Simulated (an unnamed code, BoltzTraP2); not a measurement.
# Carriers in RbNaF2 (invented, alpha-NaFeO2 type), part 2 of 4

Aim: where do the bands of RbNaF2 (invented, alpha-NaFeO2 type) have their extrema, how heavy are electrons and holes, and what Seebeck coefficient follows?

unnamed code; DFT LDA, scalar-relativistic, plane waves, PAW.

So far, gap on the ground-state mesh (eV): step 2 (a first look on a coarse mesh) 5.16; step 3 (relaxing cell and atoms) 5.90.

## 4. Relaxation

Gaps and masses hang on the geometry, which is therefore relaxed at this level first.

Input file input.yaml:

```yaml
crystal:
  lattice:
    - [1.7441238217, 1.0069705212, 5.8832811274]
    - [-1.7441238217, 1.0069705212, 5.8832811274]
    - [0.0, -2.0139405526, 5.8832812113]
  atoms:
    - { symbol: Na, position: [1.0, 0.0, 0.0] }
    - { symbol: Rb, position: [0.5, 0.5, 0.5] }
    - { symbol: F, position: [0.2654703528, 0.2654703528, 0.2654703528] }
    - { symbol: F, position: [0.7345296472, 0.7345296472, 0.7345296472] }
kpoints:
  mp_grid: { grid: [9, 9, 9] }
hamiltonian:
  xc: lda
scf:
  occupations: { method: gaussian, width: 0.02 }
output:
  forces: true
  stress: true
  eigenvalues: true
  write_density: true
  write_potential: true
  elf: true
  volumetric_format: npy
relax:
  adjacent_minimum: "off"
  f_tol: 0.005
  max_steps: 80
  cell: { stress_tol: 0.05 }
```

Command:

```
$ dft run input.yaml --threads 2 --pin off --max-ram 5120MiB --backend cpu --events-out ev --progress --plain --runs-dir out
```

Numbers of over 12 decimals in the logs are rounded to 6 here.

Output:

```text
[...]
Crystal: 4 atoms, lattice volume = 61.996 Å³
Basis set: ecut = 420 eV, 1225 PW (Γ), FFT grids on a1−a2, a2, −a2+a3
Bands: 20, of which v1, the nominal top of the filled ones, is band 16 counted from 1 (15 counted from 0)
Symmetry: 12 space group operations
[...]
k-points: 85 of 729
[...]
SCF iter   1: F=—  HF=-6230.036138 eV  |F-HF|=—  |Δ(HF+E_count)|=         —  Δρ=1.72e-2  dr2=1.33e-1  ethr=1.77e-3  ⟨swp⟩=6.6  Hψ=9033  notcnv=0
[...]
SCF iter   6: F=-6229.994804 eV  HF=-6229.994804 eV  |F-HF|=2.44e-9  |Δ(HF+E_count)|=   1.23e-7  Δρ=1.00e-5  dr2=1.85e-8  ethr=3.13e-10  ⟨swp⟩=10.6  Hψ=13320  notcnv=0
SCF 1 converged in 6 iterations: F = -6229.994804 eV  dr2 = 1.85e-8
[...]
relax step   1: F+E_penalty+E_count = -6229.99480436 eV  Δ(F+E_penalty+E_count) = +0.000e0 eV  max|allowed force component| = 2.574e-3 eV/Å  Δτ_max = 0.0000 Å  P = +0.085 GPa  Ω = 61.996 Å³  (6 SCF iters, dr2 threshold 1.00e-7 eV, accepted)
Crystal: 4 atoms, lattice volume = 62.096 Å³
Basis set: ecut = 420 eV, 1219 PW (Γ), FFT grids on a1−a2, a2, −a2+a3
[...]
SCF iter   4: F=-6229.994550 eV  HF=-6229.994550 eV  |F-HF|=7.89e-10  |Δ(HF+E_count)|=   2.29e-7  Δρ=1.10e-5  dr2=2.27e-8  ethr=3.22e-10  ⟨swp⟩=7.0  Hψ=11659  notcnv=0
SCF 2 converged in 4 iterations: F = -6229.994550 eV  dr2 = 2.27e-8
relax step   2: F+E_penalty+E_count = -6229.99455031 eV  Δ(F+E_penalty+E_count) = +2.541e-4 eV  max|allowed force component| = 1.114e-2 eV/Å  Δτ_max = 0.0003 Å  P = -0.023 GPa  Ω = 62.096 Å³  energy of the carried Pulay correction = -3.459e-4 eV  (4 SCF iters, dr2 threshold 1.03e-7 eV, accepted)
Crystal: 4 atoms, lattice volume = 62.075 Å³
[...]
SCF iter   5: F=-6229.994641 eV  HF=-6229.994641 eV  |F-HF|=5.83e-10  |Δ(HF+E_count)|=   9.99e-9  Δρ=6.81e-6  dr2=3.98e-9  ethr=2.43e-11  ⟨swp⟩=6.0  Hψ=10348  notcnv=0
SCF 3 converged in 5 iterations: F = -6229.994641 eV  dr2 = 3.98e-9
relax step   3: F+E_penalty+E_count = -6229.99464105 eV  Δ(F+E_penalty+E_count) = -9.074e-5 eV  max|allowed force component| = 1.824e-3 eV/Å  Δτ_max = 0.0021 Å  P = +0.012 GPa  Ω = 62.075 Å³  energy of the carried Pulay correction = -2.757e-4 eV  (5 SCF iters, dr2 threshold 7.76e-9 eV, accepted)
[...]
SCF iter   1: F=—  HF=-6229.994899 eV  |F-HF|=—  |Δ(HF+E_count)|=         —  Δρ=2.76e-5  dr2=6.32e-8  ethr=1.02e-6  ⟨swp⟩=3.0  Hψ=13125  notcnv=0
eigensolver tolerance schedule: the retry pair's looser diagonalisation over-reported the residual by 5158.27 of it (diagonalisation noise at an unbounded share of the residual, at the tolerance the schedule requests for it); recorded, not acted on — ethr = c·dr2/N_el stays at c = 1.0e-1
[...]
SCF iter   2: F=—  HF=-6229.994900 eV  |F-HF|=—  |Δ(HF+E_count)|=   9.49e-7  Δρ=1.24e-5  dr2=1.22e-8  ethr=1.98e-10  ⟨swp⟩=3.0  Hψ=4187  notcnv=0
[...]
SCF iter   5: F=-6229.994900 eV  HF=-6229.994900 eV  |F-HF|=1.82e-12  |Δ(HF+E_count)|=  1.03e-10  Δρ=2.67e-7  dr2=1.22e-11  ethr=1.00e-12  ⟨swp⟩=5.0  Hψ=9066  notcnv=0
SCF 4 converged in 5 iterations: F = -6229.994900 eV  dr2 = 1.22e-11
relax step   4: F+E_penalty+E_count = -6229.99490032 eV  Δ(F+E_penalty+E_count) = -2.593e-4 eV  max|allowed force component| = 1.759e-3 eV/Å  Δτ_max = 0.0000 Å  P = +0.021 GPa  Ω = 62.075 Å³  stress off target by 3.37e-2 GPa  SCF on the basis re-selected at this cell (its energy is not comparable with the rows above)  (5 SCF iters)
basis re-selected at this cell: Δ(F+E_penalty+E_count) = -2.593e-4 eV, ΔP = +0.009 GPa vs the last step (what re-selecting the basis moved, of the pressure what is left beyond the Pulay correction that the steps carried, after the strain that the cell walked since its last selection, with what the two solves' SCF thresholds leave and, on support functions, any second-order correction that the steps lacked; it is no m [...]
SCF converged after 5 iterations
Free energy (F): -6229.994900 eV
[...]
Internal energy: -6229.994900 eV  (E = F + TS)
E sigma→0 (E₀):  -6229.994900 eV
Fermi energy:    5.277866 eV
[...]
--- Forces (eV/Å), atoms counted from 1 ---
  atom   1  Na     0.00000000     0.00000000     0.00000000
  atom   2  Rb     0.00000000     0.00000000     0.00000000
  atom   3  F      0.00000000     0.00000000     0.00175945
  atom   4  F     -0.00000000    -0.00000000    -0.00175945
  max |Σ_I F_I| component: 4.34e-19 eV/Å
--- Stress (GPa, compression-positive) ---
        0.014639       0.000000       0.000000
        0.000000       0.014639       0.000000
        0.000000       0.000000       0.033664
  P = ⅓ Tr σ = 0.0210 GPa (0.210 kbar)
--- Band table (eV; the first three rows and the last of 85) ---
  k-point 0: bands = [... 12 lower, 1.7819, 2.1563, 2.1563, 2.3304, 8.2253, 10.6044, 12.9214, 13.2625]
  k-point 1: bands = [... 12 lower, 1.7828, 1.9926, 2.1459, 2.2754, 8.6695, 10.8396, 12.2207, 13.6121]
  k-point 2: bands = [... 12 lower, 1.7406, 1.8535, 2.1296, 2.1499, 9.6964, 10.8859, 12.0832, 13.7866]
  k-point 84: bands = [... 12 lower, 1.9078, 2.0102, 2.0494, 2.0827, 9.6666, 10.5382, 11.6269, 12.6979]
--- Relaxed structure (3 steps of the walk, 3 accepted, 1 SCFs on fresh bases) ---
[...]
cell:  # Å, volume = 62.0749 Å³
    - [1.742507, 1.006037, 5.901687]
    - [-1.742507, 1.006037, 5.901687]
    - [0, -2.012073, 5.901687]
  atoms:
    - { symbol: Na, position: [1.000000, 5.551115123125783e-17, 0.0] }
    - { symbol: Rb, position: [0.500000, 0.500000, 0.500000] }
    - { symbol: F, position: [0.265364, 0.265364, 0.265364] }
    - { symbol: F, position: [0.734636, 0.734636, 0.734636] }
```

It took 4.2 s on 2 threads of AMD EPYC 9R45, shared host; peak memory 0.45 GiB; 8 s of CPU time.

Relaxation path:

| step | energy less that of the first step (eV) | largest force component (eV/Å) | pressure (GPa) | volume (Å³) |
| --- | --- | --- | --- | --- |
| 1 | 0.0000 | 0.0026 | 0.09 | 62.00 |
| 2 | 0.0003 | 0.0111 | -0.02 | 62.10 |
| 3 | 0.0002 | 0.0018 | 0.01 | 62.07 |
| 4* | -0.0001 | 0.0018 | 0.02 | 62.07 |

Relaxation steps marked * repeat the geometry before them on a plane-wave basis chosen anew for their cell, so energy and pressure can jump there.

The run keeps the 12 symmetry operations that it works with, so distortions that break them were not tested.

| conventional cell, symmetrised | before | after | change |
| --- | --- | --- | --- |
| a (Å) | 3.488 | 3.485 | -0.1 % |
| b (Å) | 3.488 | 3.485 | -0.1 % |
| c (Å) | 17.650 | 17.705 | +0.3 % |
| volume (Å³/atom) | 15.50 | 15.52 | +0.1 % |

The relaxed structure:

```cif
data_structure
_symmetry_space_group_name_H-M 'P 1'
_symmetry_Int_Tables_number 1
_cell_length_a 6.2353
_cell_length_b 6.2353
_cell_length_c 6.2353
_cell_angle_alpha 32.456
_cell_angle_beta 32.456
_cell_angle_gamma 32.456
_cell_volume 62.07
loop_
_atom_site_label
_atom_site_type_symbol
_atom_site_fract_x
_atom_site_fract_y
_atom_site_fract_z
_atom_site_occupancy
Na1 Na 0.00000 0.00000 0.00000 1
Rb2 Rb 0.50000 0.50000 0.50000 1
F3 F 0.26536 0.26536 0.26536 1
F4 F 0.73464 0.73464 0.73464 1
```

Numbers from this step:

```
free energy                         : -6229.9949 eV
pressure                            : 0.02098 GPa
volume per atom                     : 15.52 Å³
gap on the ground-state mesh        : 5.895 eV
direct gap on the ground-state mesh : 5.895 eV
```

ELF in the ac plane of the conventional cell at fractional y = 0.000, with atoms of Na and Rb and F within 0.2 Å of it. It is the smooth field of the valence electrons, not physical close to the nuclei.

Ten even steps from '0' (0.01) to '9' (0.83), each cell a mean:
```
55420122100255
00002345431000
00001111110000
00024677764100
21113678752112
88752111113688
78984100026898
66420000001356
00000001000000
00002355431000
87631122112467
46997300158985
68996200147997
65421233211245
00002344431000
11000000000001
87641000002577
78985100026898
87531122112467
10024788863101
00013566543100
00001112110000
11001355431011
45520011101365
```
Columns run along a (3.5 Å), rows up along c (17.7 Å), edges of the conventional cell, whose origin can differ from the input's. Atoms in or near the plane, at fractional coordinates: Na at (0.00, 0.00), Rb at (0.00, 0.50), F at (0.00, 0.27), F at (0.00, 0.73).

Electrostatic potential energy in the ac plane of the conventional cell at fractional y = 0.000, with atoms of Na and Rb and F within 0.2 Å of it. With pseudopotentials it is smooth inside the atoms' cores, unlike the true potential.

Ten even steps from '_' (-48 eV) to '@' (10 eV), each cell a mean:
```
::--**%%@@@@@@@@@@@@@@%%++--
@@@@@@@@@@@@@@@@@@@@@@@@@@@@
@@@@@@@@@@@@@@@@@@@@@@@@@@@@
@@@@@@@@%%%%%%%%%%%%@@@@@@@@
@@@@@@@@@@%%%%%%%%%%@@@@@@@@
++**%%@@@@@@@@@@@@@@@@@@##++
..::++@@@@@@@@@@@@@@@@%%==::
@@@@@@@@@@@@@@@@@@@@@@@@@@@@
@@@@@@@@@@@@@@@@@@@@@@@@@@@@
@@@@@@@@@@@@@@@@@@@@@@@@@@@@
**##%%%%@@@@@@@@@@@@@@%%####
____..++%%@@@@@@@@%%##--____
__..::**%%@@@@@@@@%%##++::__
%%%%%%@@@@@@@@@@@@@@@@@@%%%%
@@@@@@@@@@@@@@@@@@@@@@@@@@@@
@@@@@@@@@@@@@@@@@@@@@@@@@@@@
##%%@@@@@@@@@@@@@@@@@@@@@@##
..::++@@@@@@@@@@@@@@@@%%--..
####@@@@@@@@@@@@@@@@@@@@%%##
@@@@@@@@%%%%%%%%%%%%@@@@@@@@
@@@@@@@@@@%%%%%%%%%%@@@@@@@@
@@@@@@@@@@@@@@@@@@@@@@@@@@@@
%%%%@@@@@@@@@@@@@@@@@@@@@@%%
..::++%%@@@@@@@@@@@@@@##==..
```
Columns run along a (3.5 Å; values clipped at the 3rd and 97th percentile), rows up along c (17.7 Å), edges of the conventional cell, whose origin can differ from the input's. Atoms in or near the plane, at fractional coordinates: Na at (0.00, 0.00), Rb at (0.00, 0.50), F at (0.00, 0.27), F at (0.00, 0.73).

Valence density in the ac plane of the conventional cell at fractional y = 0.000, with atoms of Na and Rb and F within 0.2 Å of it. It is the smooth field of the valence electrons, not physical close to the nuclei.

Ten steps, logarithmic in the rise over the least value, from '0' (0 e/Å³) to '9' (12 e/Å³), each cell a mean:
```
98520011001368
00001112110000
00000111110000
00011233321000
11111223221111
76421100012357
98632000012479
33210000001123
00000011100000
00001122110000
43321111111233
56543100023565
55542100013455
32211111111122
00001112110000
00000011100000
54321000001245
98642000012479
65321111111245
00011233321100
00001223221000
00000111110000
21001112110011
99621000001379
```
Columns run along a (3.5 Å), rows up along c (17.7 Å), edges of the conventional cell, whose origin can differ from the input's. Atoms in or near the plane, at fractional coordinates: Na at (0.00, 0.00), Rb at (0.00, 0.50), F at (0.00, 0.27), F at (0.00, 0.73).

## 5. Tight relaxation

The runs that follow take small differences, which need a base closer to rest than an ordinary relaxation gives.

Input file input.yaml:

```yaml
crystal:
  lattice:
    - [1.7425068134, 1.0060369416, 5.9016867696]
    - [-1.7425068134, 1.0060369416, 5.9016867696]
    - [0.0, -2.0120733917, 5.9016868534]
  atoms:
    - { symbol: Na, position: [1.0, 0.0, 0.0] }
    - { symbol: Rb, position: [0.5, 0.5, 0.5] }
    - { symbol: F, position: [0.2653638703, 0.2653638703, 0.2653638703] }
    - { symbol: F, position: [0.7346361297, 0.7346361297, 0.7346361297] }
kpoints:
  mp_grid: { grid: [9, 9, 9] }
hamiltonian:
  xc: lda
scf:
  occupations: { method: fixed }
output:
  forces: true
  stress: true
  eigenvalues: true
relax:
  adjacent_minimum: "off"
  f_tol: 0.001
  max_steps: 60
  cell: { stress_tol: 0.01 }
```

Output:

```text
[...]
Crystal: 4 atoms, lattice volume = 62.075 Å³
Basis set: ecut = 420 eV, 1219 PW (Γ), FFT grids on a1−a3, a2−a3, a3
Bands: 20, of which v1, the nominal top of the filled ones, is band 16 counted from 1 (15 counted from 0)
Symmetry: 12 space group operations
[...]
k-points: 85 of 729
[...]
--- Relaxed structure (4 steps of the walk, 3 accepted, 2 SCFs on fresh bases) ---
[...]
cell:  # Å, volume = 62.0975 Å³
    - [1.742566, 1.006071, 5.903440]
    - [-1.742566, 1.006071, 5.903440]
    - [0, -2.012142, 5.903440]
  atoms:
    - { symbol: Na, position: [1.0, 5.551115123125783e-17, 0.0] }
    - { symbol: Rb, position: [0.500000, 0.500000, 0.500000] }
    - { symbol: F, position: [0.265372, 0.265372, 0.265372] }
    - { symbol: F, position: [0.734628, 0.734628, 0.734628] }
[key lines of the parts left out:]
SCF converged after 5 iterations
Free energy (F): -6229.994880 eV
Fermi energy:    2.327281 eV
P = ⅓ Tr σ = 0.0005 GPa (0.005 kbar)
```

It took 5.4 s on 2 threads; peak memory 0.44 GiB; 10 s of CPU time.

Little changed from the start: no atom moved by 0.005 Å and no cell edge by 0.1 %.

This step gave:

| Quantity | Value |
| --- | --- |
| pressure | 4.76e-4 GPa |
| gap on the ground-state mesh | 5.893 eV |
| direct gap on the ground-state mesh | 5.893 eV |

## 6. Band mesh and path

A mesh of 18×18×18 points at fixed density shows where the extrema lie and feeds the interpolation.

Input file input.yaml:

```yaml
crystal:
  lattice:
    - [1.7425661813, 1.0060712178, 5.9034401152]
    - [-1.7425661813, 1.0060712178, 5.9034401152]
    - [0.0, -2.0121419438, 5.903440199]
  atoms:
    - { symbol: Na, position: [1.0, 0.0, 0.0] }
    - { symbol: Rb, position: [0.5, 0.5, 0.5] }
    - { symbol: F, position: [0.2653716155, 0.2653716155, 0.2653716155] }
    - { symbol: F, position: [0.7346283845, 0.7346283845, 0.7346283845] }
kpoints:
  mp_grid: { grid: [9, 9, 9] }
  band_path:
    path:
      - [[0.0, 0.0, 0.0], [0.5, 0.5, 0.5], [0.81397109, 0.18602891, 0.5]]
      - [[0.5, -0.18602891, 0.18602891], [0.5, 0.0, 0.0], [0.0, 0.0, 0.0], [0.34301446, -0.34301446, 0.0]]
      - [[0.65698554, 0.0, 0.34301446], [0.5, 0.0, 0.5], [0.0, 0.0, 0.0]]
    npoints: 8
hamiltonian:
  xc: lda
scf:
  occupations: { method: gaussian, width: 0.01 }
  n_extra_bands: 10
output:
  eigenvalues: true
  boltztrap: { nscf_kmesh: [18, 18, 18] }
checkpoint:
  read: start.run
  write: ck
  compress: false
  write_wavefunctions: false
  write_every: 100000
```

Output:

```text
[...]
Crystal: 4 atoms, lattice volume = 62.098 Å³
Basis set: ecut = 420 eV, 1225 PW (Γ), FFT grids on a1−a3, a2−a3, a3
Bands: 26, of which v1, the nominal top of the filled ones, is band 16 counted from 1 (15 counted from 0)
Symmetry: 12 space group operations
[...]
k-points: 85 of 729
[...]
SCF iter   3: F=-6229.994880 eV  HF=-6229.994880 eV  |F-HF|=1.20e-10  |Δ(HF+E_count)|=  2.19e-10  Δρ=6.01e-7  dr2=1.55e-10  ethr=2.15e-12  ⟨swp⟩=1.0  Hψ=5616  notcnv=0
SCF 1 converged in 3 iterations: F = -6229.994880 eV  dr2 = 1.55e-10
[...]
NSCF: frozen V_eff on 59 k-points
[...]
SCF converged after 3 iterations
Free energy (F): -6229.994880 eV
[...]
Internal energy: -6229.994880 eV  (E = F + TS)
E sigma→0 (E₀):  -6229.994880 eV
Fermi energy:    5.273603 eV
[...]
--- Band table (eV; the first three rows and the last of 85) ---
  k-point 0: bands = [... 12 lower, 1.7798, 2.1536, 2.1536, 2.3273, 8.2199, 10.5984, 12.9153, 13.2573, ... 6 higher]
  k-point 1: bands = [... 12 lower, 1.7806, 1.9900, 2.1432, 2.2724, 8.6641, 10.8338, 12.2157, 13.6069, ... 6 higher]
  k-point 2: bands = [... 12 lower, 1.7385, 1.8507, 2.1268, 2.1469, 9.6908, 10.8810, 12.0779, 13.7796, ... 6 higher]
  k-point 84: bands = [... 12 lower, 1.9055, 2.0077, 2.0467, 2.0800, 9.6598, 10.5328, 11.6221, 12.6927, ... 6 higher]
```

It took 5.8 s on 2 threads; peak memory 0.68 GiB; 11 s of CPU time.

Electronic bands along the path, in eV, zero at the Fermi level of the run; v1 is the highest filled band, c1 the lowest empty one:

| point | v4 | v3 | v2 | v1 | c1 | c2 | c3 | c4 |
| --- | --- | --- | --- | --- | --- | --- | --- | --- |
| Γ | -3.49 | -3.12 | -3.12 | -2.95 | 2.95 | 5.33 | 7.64 | 7.98 |
| halfway | -3.44 | -3.17 | -3.17 | -3.17 | 3.40 | 5.25 | 6.95 | 8.02 |
| T | -3.32 | -3.32 | -3.29 | -3.29 | 4.04 | 5.17 | 6.12 | 8.05 |
| halfway | -3.49 | -3.41 | -3.09 | -3.02 | 5.53 | 5.71 | 6.57 | 7.22 |
| H2 | -3.68 | -3.64 | -3.14 | -3.08 | 6.18 | 6.79 | 8.04 | 8.49 |
| jump to H0 | -3.68 | -3.64 | -3.14 | -3.08 | 6.18 | 6.79 | 8.04 | 8.49 |
| halfway | -3.51 | -3.46 | -3.31 | -3.05 | 5.29 | 7.38 | 7.51 | 8.61 |
| L | -3.65 | -3.64 | -3.15 | -2.98 | 4.40 | 6.86 | 8.19 | 8.39 |
| halfway | -3.55 | -3.40 | -3.15 | -3.15 | 4.67 | 5.50 | 7.03 | 8.52 |
| Γ | -3.49 | -3.12 | -3.12 | -2.95 | 2.95 | 5.33 | 7.64 | 7.98 |
| halfway | -3.48 | -3.45 | -3.38 | -3.18 | 5.30 | 5.77 | 6.63 | 8.58 |
| S0 | -3.80 | -3.46 | -3.25 | -3.05 | 6.29 | 6.71 | 7.95 | 8.82 |
| jump to S2 | -3.80 | -3.46 | -3.25 | -3.05 | 6.29 | 6.71 | 7.95 | 8.82 |
| halfway | -3.68 | -3.52 | -3.29 | -3.04 | 4.94 | 7.68 | 7.93 | 8.49 |
| F | -3.58 | -3.46 | -3.34 | -3.13 | 4.29 | 7.41 | 8.27 | 8.29 |
| halfway | -3.46 | -3.45 | -3.23 | -3.19 | 4.74 | 5.77 | 6.72 | 8.41 |
| Γ | -3.49 | -3.12 | -3.12 | -2.95 | 2.95 | 5.33 | 7.64 | 7.98 |

The electronic bands as a text plot (rows in eV, shown from -4.4 to 6.8 only; labels by their first letter):

```
    6.6 |   +   +++  + ++     ++   +     ++ +  +++         +++
    6.1 |    +++   ++  + +      +          + ++ +++       +
    5.6 |        ++++++          ++++++ +++ ++++   +       +++++
    5.2 |+++++++++        +            +    +       +           +
    4.7 |       +          ++   +++                  +   ++++
    4.2 |    +++             +++   +       +          +++    +
    3.8 |   +                            ++                   +
    3.3 | ++                        +++ +                      +
    2.8 |+                             +                        +
    2.4 |
    1.9 |
    1.4 |
    1.0 |
    0.5 |
    0.0 |
   -0.5 |
   -0.9 |
   -1.4 |
   -1.9 |
   -2.3 |
   -2.8 |*        ****     *****    *****          *           **
   -3.3 |********************************************************
   -3.7 |    ****************************************************
   -4.2 |**** *********************************************  ****
         Γ   T        H|H    L         Γ         S|S   F        Γ
```

On this path the gap is direct, 5.89 eV, with the valence top at Γ and the conduction bottom at Γ.

(Part 2 of 4 ends here.)

[Launcher and loader lines and one remark on files are left out of these logs.]

[Logs are printed without paths, hosts, clocks, repeated set-up lines and the standing remarks that a program may print on its own settings, such as how far it seeks lower states.]

[Hosts, paths, dates, database ids (printed as entryN), source tags and the programs' standing remarks are cut or masked in the printed files.]
